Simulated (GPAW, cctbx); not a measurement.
## How far are the atoms of Cu3Sn-type Cu3Ge from free atoms?

Question: by how much does bonding change the X-ray structure factors of Cu3Sn-type Cu3Ge, how firmly does DFT give the change, and what does a routine refinement make of it?

The start was typed in with rough parameters and relaxed. All numbers below are calculated.

## 1. Find the equilibrium geometry

The density hangs on the geometry, so cell and atoms are relaxed first, with the symmetry held. The cutoff is set higher than for the density because stress converges slowly with plane waves.

Settings: GPAW 26.7.0, PBE, 570 eV, 6×5×5 k-points (along the axes of the calculation cell), Fermi–Dirac width 0.1 eV, BFGS to 0.03 eV/Å.

```text
cell
1.0
    -4.200000000    0.000000000    0.000000000
     0.000000000    0.000000000   -4.550000000
     0.000000000   -5.300000000    0.000000000
Cu Ge
6 2
Direct
0.000000000 0.670000000 0.000000000
0.500000000 0.330000000 0.500000000
0.500000000 0.830000000 0.750000000
0.500000000 0.830000000 0.250000000
0.000000000 0.170000000 0.750000000
0.000000000 0.170000000 0.250000000
0.500000000 0.340000000 0.000000000
0.000000000 0.660000000 0.500000000
```

```console
$ OMP_NUM_THREADS=1 mpirun -n 4 gpaw python run.py > gpaw.log
```

```text
BFGS:    0      -31.149498        0.448485
BFGS:    1      -31.162456        0.385665
BFGS:    2      -31.206201        0.164134
BFGS:    3      -31.208325        0.141914
BFGS:    4      -31.212274        0.122523
BFGS:    5      -31.215612        0.081252
BFGS:    6      -31.217412        0.038484
BFGS:    7      -31.217770        0.018237
cell  4.2379 4.5966 5.3417  90.00 90.00 90.00
volume 104.055 A^3, largest force 0.017 eV/A, largest stress 0.19 GPa
```

After 7 steps the volume has changed by +2.7 % and the energy by -0.068 eV; the largest stress left is 0.19 GPa. It took 4.2 min on 4 cores of Arm Neoverse V1 (shared host), peak memory 1.2 GiB.

Relaxed structure: Pmmn (no. 59, origin choice 1), a = 4.2379 Å, b = 5.3417 Å, c = 4.5966 Å, α = 90.00°, β = 90.00°, γ = 90.00°.

```csv
atom,mult.,x,y,z
Ge1,2,1/2,0,0.6734
Cu1,2,0,0,0.3328
Cu2,4,1/2,0.2523,0.1645
```

## 2. Density and charge transfer

X-rays see the whole electron density, so the PAW density is rebuilt with its core regions. Subtracting spherical free atoms from the same code cancels the cores and leaves the deformation density Δρ, the part due to bonding.

Settings: PBE, 450 eV, 6×5×5 k-points (along the axes of the calculation cell), Fermi–Dirac width 0.1 eV; primitive cell of 8 atoms.

```console
$ OMP_NUM_THREADS=1 mpirun -n 4 gpaw python run.py > gpaw.log
```

```text
|iter:   1|       0s |  -37.281685 | +0.32 |       |
|iter:   2|       2s |  -34.670532 | -1.41 | -0.92 |
|iter:   3|       5s |  -31.284308 | -0.57 | -1.00 |
...
|iter:  10|      20s |  -30.912257c| -6.31 | -4.01c|
|iter:  11|      22s |  -30.912257c| -6.92 | -4.28c|
|iter:  12|      24s |  -30.912257c| -7.56c| -4.74c|
```

```text
grid (42, 48, 54)  electrons 238.000  moved by bonding 1.659 e
deformation density beyond 0.5 A of the nuclei: max 0.046, min -0.161 e/A^3
atom        x       y       z   Voronoi charge  moment
Ge1    0.5000  0.3266  0.0000     -0.084       0.00
Ge2    0.0000  0.6734  0.5000     -0.084       0.00
Cu3    0.0000  0.6672  0.0000      0.029       0.00
Cu4    0.5000  0.3328  0.5000      0.029       0.00
Cu5    0.5000  0.8355  0.7477      0.028       0.00
Cu6    0.5000  0.8355  0.2523      0.028       0.00
Cu7    0.0000  0.1645  0.7523      0.028       0.00
Cu8    0.0000  0.1645  0.2477      0.028       0.00
mean inner potential of superposed free atoms 22.150 V
total magnetic moment 0.000 muB
```

Deformation density in a plane through the shortest contact of the Cu atom at the origin, in 0.01 e/Å³ (clipped at ±99); x from -1.6 to 4.2 Å, y from 2.4 down to -2.4 Å:

```text
 -5   .   .   .  -4   2   2   2   2   2   2   1   2   3   4   4
 -2 -10 -11 -10  -1   3   4   3   2   2   1   1   2   2   3   3
  3   0  -2   0   3   4   4   4   3   2   2   1   2   2   2   3
  4   4   3   3   3   3   4   4   4   3   2   1   1   2   2   2
  4   4   3  -1  -4  -2   2   4   4   2  -2  -4  -1   1   2   1
  3   3  -1 -12   . -12  -3   3   3  -4 -14   .  -9  -2   1   1
  2   2  -4   .   .   .  -6   2   3  -6   .   .   .  -4   2   2
  1   1  -2  -9   . -14  -3   3   3  -3 -12   . -11  -1   3   3
  1   2   1  -1  -4  -2   2   4   4   2  -2  -4  -1   3   4   4
  2   2   2   1   1   2   3   4   4   4   3   3   3   3   4   4
  3   2   2   2   1   2   2   3   4   4   4   3   0  -2   0   3
  3   3   2   2   1   1   2   2   3   4   3  -1 -10 -11 -10  -2
  4   4   3   2   1   2   2   2   2   2   2  -4   .   .   .  -5
```

Atoms in or within 0.15 Å of the plane: Cu (0.0, 0.0), Cu (2.6, 0.0) Å. Dots mark points within about 0.45 Å of a nucleus; large values next to them are atomic features.

Ge gains most (-0.08 e) and Cu loses most (+0.03 e), in averages over each element's sites, as electronegativity suggests. Such charges fall far short of formal ones, since overlapping free atoms already put density on their neighbours. Along the shortest contact from the Cu atom at the map's origin, Cu–Cu at 2.60 Å, Δρ is +0.03 e/Å³ at the midpoint: little piles up between the atoms, as is usual in a metallic crystal, which this run finds. At the midpoints of other shortest contacts it is +0.04 (Ge–Cu, 2.61 Å) e/Å³. Point values carry grid noise of about 0.01 e/Å³. The run needed 12 iterations, 32 s.

## 3. Structure factors

The Fourier components of Δρ, added to those of the free atoms, give the static X-ray structure factors; the Mott–Bethe relation turns them into the Fourier components V of the potential that fast electrons feel.

```text
static structure factors of the conventional cell: F in electrons, V (Mott-Bethe) in volts
   h  k  l      d  |F| table  |F| free   |F| DFT   change   |V| free  |V| DFT  change %
   0  0  1  4.5966     1.228     1.171     1.120   -0.051     0.209    0.162    -22.7
   0  1  1  3.4842     6.064     6.252     6.433    0.181     0.853    0.756    -11.4
   1  1  0  3.3200     2.797     3.041     3.248    0.207     0.626    0.526    -16.0
   1  0  1  3.1158     5.510     5.735     5.933    0.199     0.721    0.636    -11.8
   1  1  1  2.6914     0.927     1.068     1.186    0.118     0.180    0.143    -20.8
   0  2  0  2.6709     4.090     4.385     4.629    0.244     0.523    0.446    -14.7
   0  2  1  2.3093    92.846    92.346    91.850   -0.495     5.983    6.100      1.9
   0  0  2  2.2983    95.218    94.732    94.238   -0.494     6.136    6.251      1.9
   2  0  0  2.1189   181.849   180.777   179.589   -1.188    11.317   11.552      2.1
   0  1  2  2.1112     0.397     0.626     0.827    0.201     0.073    0.034    -53.8
   1  2  1  2.0278   155.231   154.286   153.252   -1.034     9.487    9.674      2.0
   1  0  2  2.0203   153.457   152.505   151.480   -1.025     9.362    9.547      2.0
   2  0  1  1.9243     0.760     0.645     0.546   -0.099     0.049    0.065     32.8
   1  1  2  1.8897     4.682     4.775     4.874    0.099     0.267    0.251     -5.8
```

The largest X-ray change is -1.19 e on 200, 0.7 % of |F|. For electrons V goes as (Z − F)/g², so a change of F counts against Z − F, which is small at low angle and wherever the atoms' terms cancel: |V| of 001 moves by -22.7 % (0.21 to 0.16 V) against -4.4 % in |F|. The last three rows still change by up to 1.02 e; the table stops while the angles are still low. The tabulated Hartree–Fock atoms differ from the free DFT atoms by up to 1.07 e, so the choice of reference atom matters too.

## 4. Which functional?

The same geometry is run with other functionals, to see whether the bonding signal is larger than the spread between approximations. Free atoms are LDA for LDA and PBE otherwise; meta-GGAs and hybrids keep PBE cores. Any other changed setting is in the row's label.

```csv
run,ΔF 200 (e),ΔF 121 (e),ΔF 102 (e),q(Ge) (e),moved (e),time
PBE,-1.188,-1.034,-1.025,-0.084,1.659,32 s
LDA,-1.174,-1.026,-1.019,-0.077,1.640,33 s
RPBE,-1.170,-1.014,-1.004,-0.087,1.660,32 s
r2SCAN,-1.064,-0.937,-0.923,-0.103,1.561,76 s
PBE 300 eV,-1.215,-1.056,-1.048,-0.088,1.779,20 s
PBE 650 eV,-1.187,-1.033,-1.025,-0.085,1.658,46 s
PBE 2×2×2,-1.248,-1.030,-1.083,-0.101,1.701,13 s
PBE 150 eV (unsound),-1.468,-1.412,-1.433,+0.003,3.313,9.6 s
```

At the base's settings ΔF(200) spans -1.188 to -1.064 e, a spread of 10 % of the PBE value; over the three listed reflections the spread is at most 10 %, so sign and size hold across the functionals. The run marked unsound (cutoff far too low) misses ΔF(200) by 0.280 e. Times are from shared hosts.

## 5. What a spherical-atom refinement makes of it

Routine crystallography fits spherical atoms. To see the bias, intensities are simulated from tabulated atoms plus the DFT change ΔF, so that bonding alone can misfit (4630 reflections of the full sphere, merged to the counts below, to 0.45 Å, 0.5 % proportional noise plus counting noise, assumed isotropic U as listed, Δρ smeared by the mean U) and refined with cctbx over different ranges.

```
                    range  data      R1  GooF  U Ge1 (true 0.0097)  U Cu1 (true 0.01)  U Cu2 (true 0.01)  largest shift (Å)  Δρ max, min (e/Å³)
                 all data   688  0.0106  1.01               0.0096             0.0100             0.0100             0.0001         0.79, -0.61
 low resolution, d > 0.84   117  0.0057  1.10               0.0093             0.0096             0.0097             0.0003         0.28, -0.25
     high order, d < 0.75   527  0.0145  0.97               0.0097             0.0100             0.0100             0.0001         0.52, -0.40
occupancies free, d > 0.7   193  0.0062  1.02               0.0096             0.0097             0.0098             0.0002         0.34, -0.37
```

With all data GooF is 1.01, so at this noise the bonding hardly shows; the top residual peak lies 1.51 Å from Cu and 1.53 Å from Cu, between them. U of Ge1 is off by -4 % at low resolution and by +0 % from high-order data, where mostly the cores scatter (GooF 0.97). With Ge1 held at 1 and the scale free, the other occupancies refine to Cu1 0.996(0.002) and Cu2 0.995(0.001), on sites that are all full: they absorb part of the misfit, and only ratios to the fixed site mean anything.

## 6. Answer

Bonding moves 1.66 e in the primitive cell of Cu3Sn-type Cu3Ge and changes the structure factors of the conventional cell in the table above by at most 1.19 e (200, 0.7 %), and among reflections above 2 % of the strongest by up to 5.6 % (020). The shortest bond, Cu–Cu, has Δρ = +0.03 e/Å³ at its midpoint, with no localised bond charge. At the base's settings ΔF(200) spans -1.188 to -1.064 e, a spread of 10 % of the PBE value; over the three listed reflections the spread is at most 10 %, so sign and size hold across the functionals. With all data GooF is 1.01, so at this noise the bonding hardly shows. Limits: static density, frozen cores, no spin–orbit coupling.

[Outputs are excerpts: Python notices, other lines and further rows are left out; steps that failed or that the build refused (PBEsol, TPSS) are not shown.]

[Logs are printed without paths, hosts, clocks, repeated set-up lines and the standing remarks that a program may print on its own settings, such as how far it seeks lower states.]
